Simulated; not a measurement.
# RbH (model cell, started as zinc blende): phonon inputs changed

Which inputs matter for the phonons of RbH (model cell, started as zinc blende), and which break the run?

Calculated with an electronic-structure code; DFT PBE, scalar-relativistic, plane waves, PAW; PAW set soft_1.

The structure was built from a prototype and need not be the compound's stable phase.

## Step 1: Set-up

Symmetry: F-43m, No. 216, cubic system. Conventional cell: a = 6.594 Å, b = 6.594 Å, c = 6.594 Å, α = 90.00°, β = 90.00°, γ = 90.00°. Rb has 4 H at 2.86 Å nearest. Nearest to H lie 4 Rb at 2.86 Å. Farther neighbours are not listed.

## Step 2: Zone-centre response

The cell comes from relaxations at this level that are not shown. The zone centre comes first: it holds the modes that light can see, as far as symmetry allows. The response to a homogeneous field gives the Born charges and the dielectric tensor, and its change with displacement the Raman tensors.

Contents of input.yaml:

```yaml
crystal:
  lattice:
    - [0.0, 3.2970714613, 3.2970714613]
    - [3.2970714613, 0.0, 3.2970714613]
    - [3.2970714613, 3.2970714613, 0.0]
  atoms:
    - { symbol: Rb, position: [0.0, 0.0, 0.0] }
    - { symbol: H, position: [0.25, 0.25, 0.25] }
kpoints:
  mp_grid: { grid: [8, 8, 8] }
hamiltonian:
  xc: pbe
  pseudopotentials: { kind: paw, paw: { folder: soft_1 } }
scf:
  occupations: { method: fixed }
output:
  eigenvalues: true
phonons:
  method: dfpt
  dielectric: true
  rigid_motions: translations
  raman: true
```

Started as:

```bash
dft run input.yaml --threads 4 --pin off --max-ram 10240MiB --backend cpu --events-out ev --progress --plain --runs-dir out
```

Numbers of over 12 decimals in the logs are rounded to 6 here.

The program printed:

```text
Engine: dft, x86_64-unknown-linux-gnu
Pseudopotentials: kind: paw
Pseudopotential: Rb, paw, valence charge 9, recommended cutoff 420 eV (normal), soft_1/Rb.paw
Pseudopotential: H, paw, valence charge 1, recommended cutoff 420 eV (normal), soft_1/H.paw
Functional definition: PBE
  parameter kappa = 0.804
  parameter beta = 0.066725
  exchange = pbe_x(kappa = kappa, mu = beta*pi^2/3)
  correlation = pbe_c(beta = beta)
Crystal: 2 atoms, lattice volume = 71.683 Å³
Basis set: ecut = 420 eV, 1411 PW (Γ), exchange–correlation on 64×64×64 points (8 copies of the dense FFT grid, shifted against one another)
Bands: 9, of which v1, the nominal top of the filled ones, is band 5 counted from 1 (4 counted from 0)
Symmetry: 24 space group operations
k-points: 95 of 512 (irreducible under 4 space group operations, time reversal used)
Non-local potential: Rb, projectors of the file, l = 0: 3, l = 1: 2, l = 2: 2
Non-local potential: H, projectors of the file, l = 0: 2, l = 1: 1
PAW form: soft (Blöchl's): semilocal exchange-correlation on the pseudo side does not see the compensation charge
PAW one-centre angular grid: Rb, 110 points (default); XC on 64 Gauss nodes
PAW one-centre angular grid: H, 110 points (default); XC on 64 Gauss nodes
Initial density: superposition of atomic densities (chi_scale 0.1, normalization cell, long waves kept (reshape's long-wave potential 0.00 eV rms))
Initial wavefunctions: pseudopotential atomic-orbital guess
Functional: x = pbe(κ = 0.804, μ = 0.219515), c = pbe(β = 0.066725)
SCF iter   1: F=—  HF=-3284.047138 eV  |F-HF|=—  |Δ(HF+E_count)|=         —  Δρ=3.93e-2  dr2=1.87e0  ethr=3.10e-3  ⟨swp⟩=5.2  Hψ=5429  notcnv=0  defer=174
preconditioner: auto → none  [insulator: Δε(μ)=4.754 eV  Ē_g=13.437 eV  n_scr=14 (ndim 8)  ℏωp=12.4 eV  f_vac=0.000  ε∞_Penn≈1.9]
SCF iter   2: F=—  HF=-3283.413847 eV  |F-HF|=—  |Δ(HF+E_count)|=   6.33e-1  Δρ=6.09e-3  dr2=5.70e-2  ethr=3.10e-3  ⟨swp⟩=2.4  Hψ=1981  notcnv=0  defer=175
SCF iter   3: F=—  HF=-3283.430640 eV  |F-HF|=—  |Δ(HF+E_count)|=   1.68e-2  Δρ=3.39e-3  dr2=7.23e-3  ethr=5.70e-4  ⟨swp⟩=2.0  Hψ=1720  notcnv=0  defer=178
SCF iter   4: F=—  HF=-3283.439466 eV  |F-HF|=—  |Δ(HF+E_count)|=   8.83e-3  Δρ=2.63e-4  dr2=7.31e-5  ethr=7.23e-5  ⟨swp⟩=3.0  Hψ=1310  notcnv=0  defer=178
SCF iter   5: F=—  HF=-3283.439586 eV  |F-HF|=—  |Δ(HF+E_count)|=   1.20e-4  Δρ=4.11e-5  dr2=1.16e-6  ethr=7.31e-7  ⟨swp⟩=2.0  Hψ=1437  notcnv=0  defer=178
SCF iter   6: F=—  HF=-3283.439591 eV  |F-HF|=—  |Δ(HF+E_count)|=   4.88e-6  Δρ=1.09e-5  dr2=8.61e-8  ethr=1.16e-8  ⟨swp⟩=2.0  Hψ=1506  notcnv=0  defer=171
SCF iter   7: F=—  HF=-3283.439591 eV  |F-HF|=—  |Δ(HF+E_count)|=   1.81e-8  Δρ=1.79e-6  dr2=1.97e-9  ethr=8.61e-10  ⟨swp⟩=2.0  Hψ=1275  notcnv=0  defer=171
SCF iter   8: F=-3283.439591 eV  HF=-3283.439591 eV  |F-HF|=8.64e-12  |Δ(HF+E_count)|=  3.01e-10  Δρ=1.04e-7  dr2=7.60e-12  ethr=1.00e-12  ⟨swp⟩=11.7  Hψ=6504  notcnv=0
SCF 1 converged in 8 iterations: F = -3283.439591 eV  dr2 = 7.60e-12
  greatest PAW one-centre occupation: 0.974 electrons in one spin orbital (limit 2), on the Rb atom at site 0 (counted from 0), in its partial waves of l = 0
DFPT response loops at Γ: preconditioner auto → none (the input reference at scf.mixing.eps_inf says where Resta's filter doesn't serve); β = 0.50; Broyden in place of MSR1
── the response to a field inside a basis, on 8×8×8 k-points: an SCF that follows is theirs, and a resumed run solves both again ──
Bands: 6, of which v1, the nominal top of the filled ones, is band 5 counted from 1 (4 counted from 0)
k-points: 60 of 512 (irreducible under 6 space group operations, time reversal used)
Initial density: handed on by an earlier stage of this run
Initial wavefunctions: pseudopotential atomic-orbital guess (no wavefunctions were taken with the density)
Eigensolver: Dense (60 Hₖ)
SCF iter   1: F=—  HF=-3283.439353 eV  |F-HF|=—  |Δ(HF+E_count)|=         —  Δρ=1.15e-4  dr2=1.62e-6  ethr=1.00e-1
preconditioner: auto → none  [insulator: Δε(μ)=3.436 eV  Ē_g=11.511 eV  n_scr=14 (ndim 8)  ℏωp=12.4 eV  f_vac=0.195  ε∞_Penn≈2.2]
SCF iter   2: F=—  HF=-3283.439356 eV  |F-HF|=—  |Δ(HF+E_count)|=   2.61e-6  Δρ=5.71e-5  dr2=3.76e-7  ethr=1.62e-8
SCF iter   3: F=—  HF=-3283.439357 eV  |F-HF|=—  |Δ(HF+E_count)|=   1.03e-6  Δρ=6.23e-6  dr2=8.58e-9  ethr=3.76e-9
SCF iter   4: F=-3283.439357 eV  HF=-3283.439357 eV  |F-HF|=8.73e-11  |Δ(HF+E_count)|=   7.02e-9  Δρ=4.38e-7  dr2=8.42e-11  ethr=8.58e-11
SCF 1 converged in 4 iterations: F = -3283.439357 eV  dr2 = 8.42e-11
DFPT response loops at Γ: mixed as the last ones told, above
DFPT response loops at Γ: mixed as the last ones told, above
DFPT response loops at Γ: mixed as the last ones told, above
SCF converged after 8 iterations
Free energy (F): -3283.439591 eV
Harris-Foulkes:  -3283.439591 eV  (|F-HF|=8.64e-12)
Internal energy: -3283.439591 eV  (E = F + TS)
E sigma→0 (E₀):  -3283.439591 eV
Fermi energy:    0.731814 eV
--- Per-component energies (eV) ---
  E_band       = -106.724181
  E_kinetic    = 193.450713
  E_local      = -659.248240  (includes V_loc(G=0)·N_el)
  E_nonlocal   = 188.170832
  E_hartree    = 176.207466
  E_xc         = -132.903663
  E_vxc        = -140.585829  (∫ρ·V_xc dr)
  E_paw        = -2622.864168  (= ΣΔE_a)
  E_vpaw       = -40.925658  (= ΣTr[D̂ρ^β])
  E_aug_tail   = -0.000886  (compensation charges beyond the density's cutoff)
  E_ewald      = -426.251645
  E_smearing   = -0.000000  (= −TS)
  E_closure    = 0.000000  (closes the sum)
  Σ components = -3283.439591   (vs F -3283.439591, Δ=0.00e0)
--- Band table (eV; the first three rows and the last of 95) ---
  k-point 0: bands = ["-25.3626", "-9.3775", "-9.3775", "-9.3775", "-0.5927", "5.6174", "7.0344", "7.0344", "7.0344"]
  k-point 1: bands = ["-25.3608", "-9.4131", "-9.3817", "-9.3817", "-0.4473", "5.1251", "7.1284", "7.1284", "7.6532"]
  k-point 2: bands = ["-25.3564", "-9.4967", "-9.3919", "-9.3919", "-0.0904", "4.5656", "7.1947", "7.1947", "8.2218"]
  k-point 94: bands = ["-25.3460", "-9.5443", "-9.5141", "-9.4566", "0.7306", "4.8233", "5.5484", "6.3876", "9.3266"]
--- Phonons (Γ-DFPT): 2 representative perturbations + reference, on 95 of 512 k-points (Σ response iterations 7) ---
  k mesh reduced under 4 symmetry operations, with k and −k counted as one. Each operation leaves every solved perturbation unchanged. A smaller set is not considered because the run solves the response to a homogeneous field
  ASR residual: 2.509e-4 → 0.000e0 eV/Å²; symmetrization residual: 1.700e-7 eV/Å²
  ASR residual per site (eV/Å²): 2.51e-4 4.18e-5
  Γ frequencies (cm⁻¹): 0.00 0.00 0.00 477.84 477.84 477.84
  ε∞ (high-frequency dielectric tensor):
        2.373460     0.000000    -0.000000
       -0.000000     2.373460    -0.000000
        0.000000     0.000000     2.373460
  ε⁰ (static dielectric tensor: ions relaxed, cell fixed):
        5.150905    -0.000000    -0.000000
       -0.000000     5.150905    -0.000000
       -0.000000    -0.000000     5.150905
  ε⁰ − ε∞ (ionic part):
        2.777445    -0.000000    -0.000000
       -0.000000     2.777445    -0.000000
       -0.000000    -0.000000     2.777445
  softest optical mode at Γ: 477.84 cm⁻¹; the repairs (sum rule, projections) moved no ω² at Γ by more than (3.40 cm⁻¹)²
  Born effective charges Z* (e; rows j = field, columns β = displacement):
    site 0:
         0.95937    0.00000   -0.00000
        -0.00000    0.95937   -0.00000
        -0.00000   -0.00000    0.95937
    site 1:
        -0.95937   -0.00000    0.00000
         0.00000   -0.95937    0.00000
         0.00000    0.00000   -0.95937
  Z* charge neutrality: 3.842e-5 e pre-enforcement
  k-mesh period / interband length: 37.3 Å / 1.08 Å = 34.66 at k = (0.0000, 0.0000, -0.5000), direct gap 3.916 eV — 14 or more, which is no proof of convergence
  Raman tensors (in the event stream and the table raman_tensors.tsv): an entry may err by 3.3e-3 Å², one of the second-order susceptibility by 3.6e-2 pm/V (basis, points and sum rule); their sum over the sites missed zero by 2.030e-5 Å² ahead of its enforcement
  optical modes at Γ without the LO–TO term, one row a degenerate level:
      ω (cm⁻¹)  modes    IR ((D/Å)²/amu)  static Raman (Å⁴/amu)  depolarisation
        477.84      3            63.9422                27.5175           0.750
  optical modes at Γ + LO–TO along q̂ = [1.0000, 0.0000, 0.0000]:
      ω (cm⁻¹)  modes    IR ((D/Å)²/amu)  static Raman (Å⁴/amu)  depolarisation
        477.84      2            42.6281                18.3450           0.750
        703.94      1            21.3141                 0.7166           0.750
  optical modes at Γ + LO–TO along q̂ = [0.0000, 1.0000, 0.0000]:
      ω (cm⁻¹)  modes    IR ((D/Å)²/amu)  static Raman (Å⁴/amu)  depolarisation
        477.84      2            42.6281                18.3450           0.750
        703.94      1            21.3141                 0.7166           0.750
  optical modes at Γ + LO–TO along q̂ = [0.0000, 0.0000, 1.0000]:
      ω (cm⁻¹)  modes    IR ((D/Å)²/amu)  static Raman (Å⁴/amu)  depolarisation
        477.84      2            42.6281                18.3450           0.750
        703.94      1            21.3141                 0.7166           0.750
```

The job ended after 22 s (4 threads of Intel Xeon Platinum 8488C (Sapphire Rapids), shared host; peak memory 0.77 GiB).

This step gave:

```yaml
gap_on_the_k_mesh: 3.400 eV
volume_per_atom: 35.84 Å³
sum_rule_residual_before_enforcement: 2.51e-4 eV/Å²
miss_of_the_charge_sum_rule: 3.84e-5 e
point_group: -43m
highest_optical_mode_at_the_zone_centre_no_lo_to_term: 477.8 cm⁻¹
lowest_optical_zone_centre_mode: 477.8 cm⁻¹
mean_high_frequency_dielectric_constant: 2.373
largest_born_charge_third_of_the_trace: 0.9594 e
mean_static_dielectric_constant: 5.151
top_of_the_zone_centre_spectrum_with_the_field: 703.9 cm⁻¹
```

Without the LO-TO term. Patterns of degenerate modes are one choice out of their space. Modes at Γ, with each element's share of the kinetic energy:

```tsv
mode	frequency (cm⁻¹)	symmetry	Rb %	H %
1	0.0	acoustic	99	1
2	0.0	acoustic	99	1
3	0.0	acoustic	99	1
4	477.8	T2	1	99
5	477.8	T2	1	99
6	477.8	T2	1	99
```

Displacements in mode 5 (477.8 cm⁻¹), the largest set to 1:
```
Rb1  0.00 -0.01  0.00
H2   0.00  1.00  0.00
```

Before it was imposed, the acoustic sum rule was missed by 2.5e-4 eV/Å² and the charge sum rule by 3.8e-5 e. Small misses are needed for a sound result but don't prove that mesh and cutoff are converged. The lowest optical mode is real, 478 cm⁻¹.

## Step 3: Response at finite wavevector

Stability and thermal properties need the whole zone. Linear response on a 4×4×4 q mesh gives force constants as far as a supercell of that size would, and the tensors from the zone-centre run are typed in so that the long-range dipole term is interpolated apart.

input.yaml, the sections that differ from step 2:

```yaml
phonons:
  method: dfpt
  qmesh: [4, 4, 4]
  temperatures: { t_max: 1000, t_step: 50 }
  qpath:
    path:
      - [[0.0, 0.0, 0.0], [-0.5, -0.5, 0.0], [-0.375, -0.375, 0.25]]
      - [[-0.375, 0.0, 0.375], [0.0, 0.0, 0.0], [0.0, 0.0, 0.5], [-0.5, -0.25, 0.25], [-0.5, -0.5, 0.0]]
    npoints: 10
  non_analytic_term:
    high_frequency_dielectric_tensor: [[2.3735, 0.0, 0.0], [0.0, 2.3735, 0.0], [0.0, 0.0, 2.3735]]
    born_effective_charges:
      - { species: Rb, tensor: [[0.9594, 0.0, 0.0], [0.0, 0.9594, 0.0], [0.0, 0.0, 0.9594]] }
      - { species: H, tensor: [[-0.9594, 0.0, 0.0], [0.0, -0.9594, 0.0], [0.0, 0.0, -0.9594]] }
    source: "zone-centre run at this cell"
# crystal, kpoints, hamiltonian, scf, output: as in step 2
```

The program printed:

```text
Warning: phonons: the dynamical matrix that this run interpolates holds no multipole term above the dipole-dipole one, and a site of this crystal is no centre of inversion, so its interpolated transverse optical and acoustic branches and sound speeds can stay off near Gamma, and the density of states and the thermodynamics with them. What a run solves at a wave vector of phonons.qpoints, Gamma apart, where the deck admits one, is free of this, and under fd what a larger phonons.supercell samples
[...]
Crystal: 2 atoms, lattice volume = 71.683 Å³
Basis set: ecut = 420 eV, 1411 PW (Γ), exchange–correlation on 64×64×64 points (8 copies of the dense FFT grid, shifted against one another)
Bands: 9, of which v1, the nominal top of the filled ones, is band 5 counted from 1 (4 counted from 0)
Symmetry: 24 space group operations
k-points: 29 of 512 (time reversal used)
[...]
SCF iter   1: F=—  HF=-3284.047147 eV  |F-HF|=—  |Δ(HF+E_count)|=         —  Δρ=3.93e-2  dr2=1.87e0  ethr=3.10e-3  ⟨swp⟩=5.2  Hψ=1663  notcnv=0  defer=50
[...]
SCF iter   8: F=-3283.439591 eV  HF=-3283.439591 eV  |F-HF|=1.00e-11  |Δ(HF+E_count)|=  3.14e-10  Δρ=1.08e-7  dr2=8.12e-12  ethr=1.00e-12  ⟨swp⟩=9.8  Hψ=2073  notcnv=0
SCF 1 converged in 8 iterations: F = -3283.439591 eV  dr2 = 8.12e-12
[...]
NSCF: frozen V_eff on 29 k-points
[...]
DFPT response loops at q = (0, 0, 0) (fractional): preconditioner auto → none (the input reference at scf.mixing.eps_inf says where Resta's filter doesn't serve); β = 0.50; Broyden in place of MSR1
[...]
SCF converged after 8 iterations
Free energy (F): -3283.439591 eV
[...]
Internal energy: -3283.439591 eV  (E = F + TS)
E sigma→0 (E₀):  -3283.439591 eV
Fermi energy:    0.731814 eV
[...]
--- Band table (eV; the first three rows and the last of 29) ---
[...]
--- Phonons (Γ-DFPT): 2 representative perturbations + reference (Σ response iterations 7) ---
  ASR residual: 2.686e-4 → 0.000e0 eV/Å²; symmetrization residual: 1.690e-7 eV/Å²
  ASR residual per site (eV/Å²): 2.69e-4 4.42e-5
  Γ frequencies (cm⁻¹): 0.00 0.00 0.00 477.84 477.84 477.84
--- Phonons (arbitrary-q DFPT): 8 irreducible q on the 4×4×4 mesh ---
  q = [0.0000, 0.0000, 0.0000] (star 1, of the zone-centre solve; hermiticity 4.04e-7, symmetrization 3.19e-14): -0.00 -0.00 0.00 477.84 477.84 477.84
  q = [0.0000, 0.0000, 0.2500] (star 8, 2 solved perturbations on 288 of 512 k-point pairs; hermiticity 1.57e-7, symmetrization 3.54e-9): 19.72 19.72 57.40 478.31 478.31 684.56
[...]
q = [0.0000, 0.2500, 0.2500] (star 6, 4 solved perturbations in 528 linear systems a pass and spin channel, the states on 164 of 512 k-point pairs; hermiticity 4.42e-7, symmetrization 1.42e-8): 34.97 34.97 52.45 484.15 484.15 689.14
[...]
sum rule: each row above includes the acoustic sum rule's correction from the zone centre's row sums; it moved no ω² by more than (3.45 cm⁻¹)²
  mesh force constants: q→R imaginary residual 1.11e-18; ASR residual 2.686e-4 → 0.000e0 eV/Å²; symmetrization residual 8.882e-16 eV/Å²
  interpolated dispersion: 63 rows × 6 modes
  density of states and harmonic sums: on the 16×16×16 q-mesh, interpolated from the force constants of a 4×4×4 supercell (with the dipole–dipole term of supplied tensors)
  largest difference from the sums on the solved wave vectors: F 1.31e-2 eV, S 1.71e-5 and C_V 3.93e-6 eV/K
  zero-point energy: 0.112014 eV/cell   skipped modes (ω ≤ 0): 3   left out of the sums: 1.22e-4 of the cell's modes: C_V's classical limit lies that fraction below 3 k_B per atom; for a crystal, a wire or a layer, F and S can be off by more, and a phonons.interpolated_qmesh denser along its periods is the remedy for the sampling
```

Elapsed: 39 s, on 4 threads; peak memory 1.1 GiB; 2.4 min of CPU time.

This step gave:

* sum-rule residual before enforcement: 2.69e-4 eV/Å²
* lowest frequency on the path: 0 cm⁻¹
* highest frequency on the path or at a solved wavevector: 703.9 cm⁻¹
* mean frequency: 301.2 cm⁻¹
* Debye temperature (second moment): 734 K
* logarithmic mean frequency: 161.5 cm⁻¹
* lowest mode on the q mesh (acoustic modes at Γ apart): 19.72 cm⁻¹
* zero-point energy per atom: 56.01 meV
* heat capacity at 300 K: 19.61 J/(mol atoms K)
* vibrational entropy at 300 K: 34.46 J/(mol atoms K)
* edges of the widest gap between branches, on path and mesh: 85.9, 477.8 cm⁻¹

Frequencies (cm⁻¹) solved at each irreducible wavevector; negative means imaginary. Frequencies by wavevector, by row:

```tsv
q in reciprocal lattice units	star	mode 1	mode 2	mode 3	mode 4	mode 5	mode 6
0 0 0	1	0	0	0	477.8	477.8	477.8
0 0 0.25	8	19.7	19.7	57.4	478.3	478.3	684.6
0 0 -0.5	4	28	28	85.9	478.9	478.9	663.4
0 0.25 0.25	6	35	35	52.5	484.1	484.1	689.1
0 0.25 -0.5	24	41.5	55.4	76.6	484.2	523.4	647
0 0.25 -0.25	12	30	56.1	71	478.4	531.2	644.1
0 -0.5 -0.5	3	51	51	80.4	489.4	489.4	672
0.25 -0.5 -0.25	6	59.7	67.9	68.6	492.7	560.4	612.9
```

Symmetry leaves 8 wavevectors to solve. The lowest mode among them, the acoustic zeros apart, lies at q = (0, 0, 0.25) and is real, 19.7 cm⁻¹.

(Continued in part 2 of 2.)

[Logs are printed without paths, hosts, clocks, repeated set-up lines and the standing remarks that a program may print on its own settings, such as how far it seeks lower states.]

[Hosts, paths, dates, database ids (printed as entryN), source tags and the programs' standing remarks are cut or masked in the printed files.]
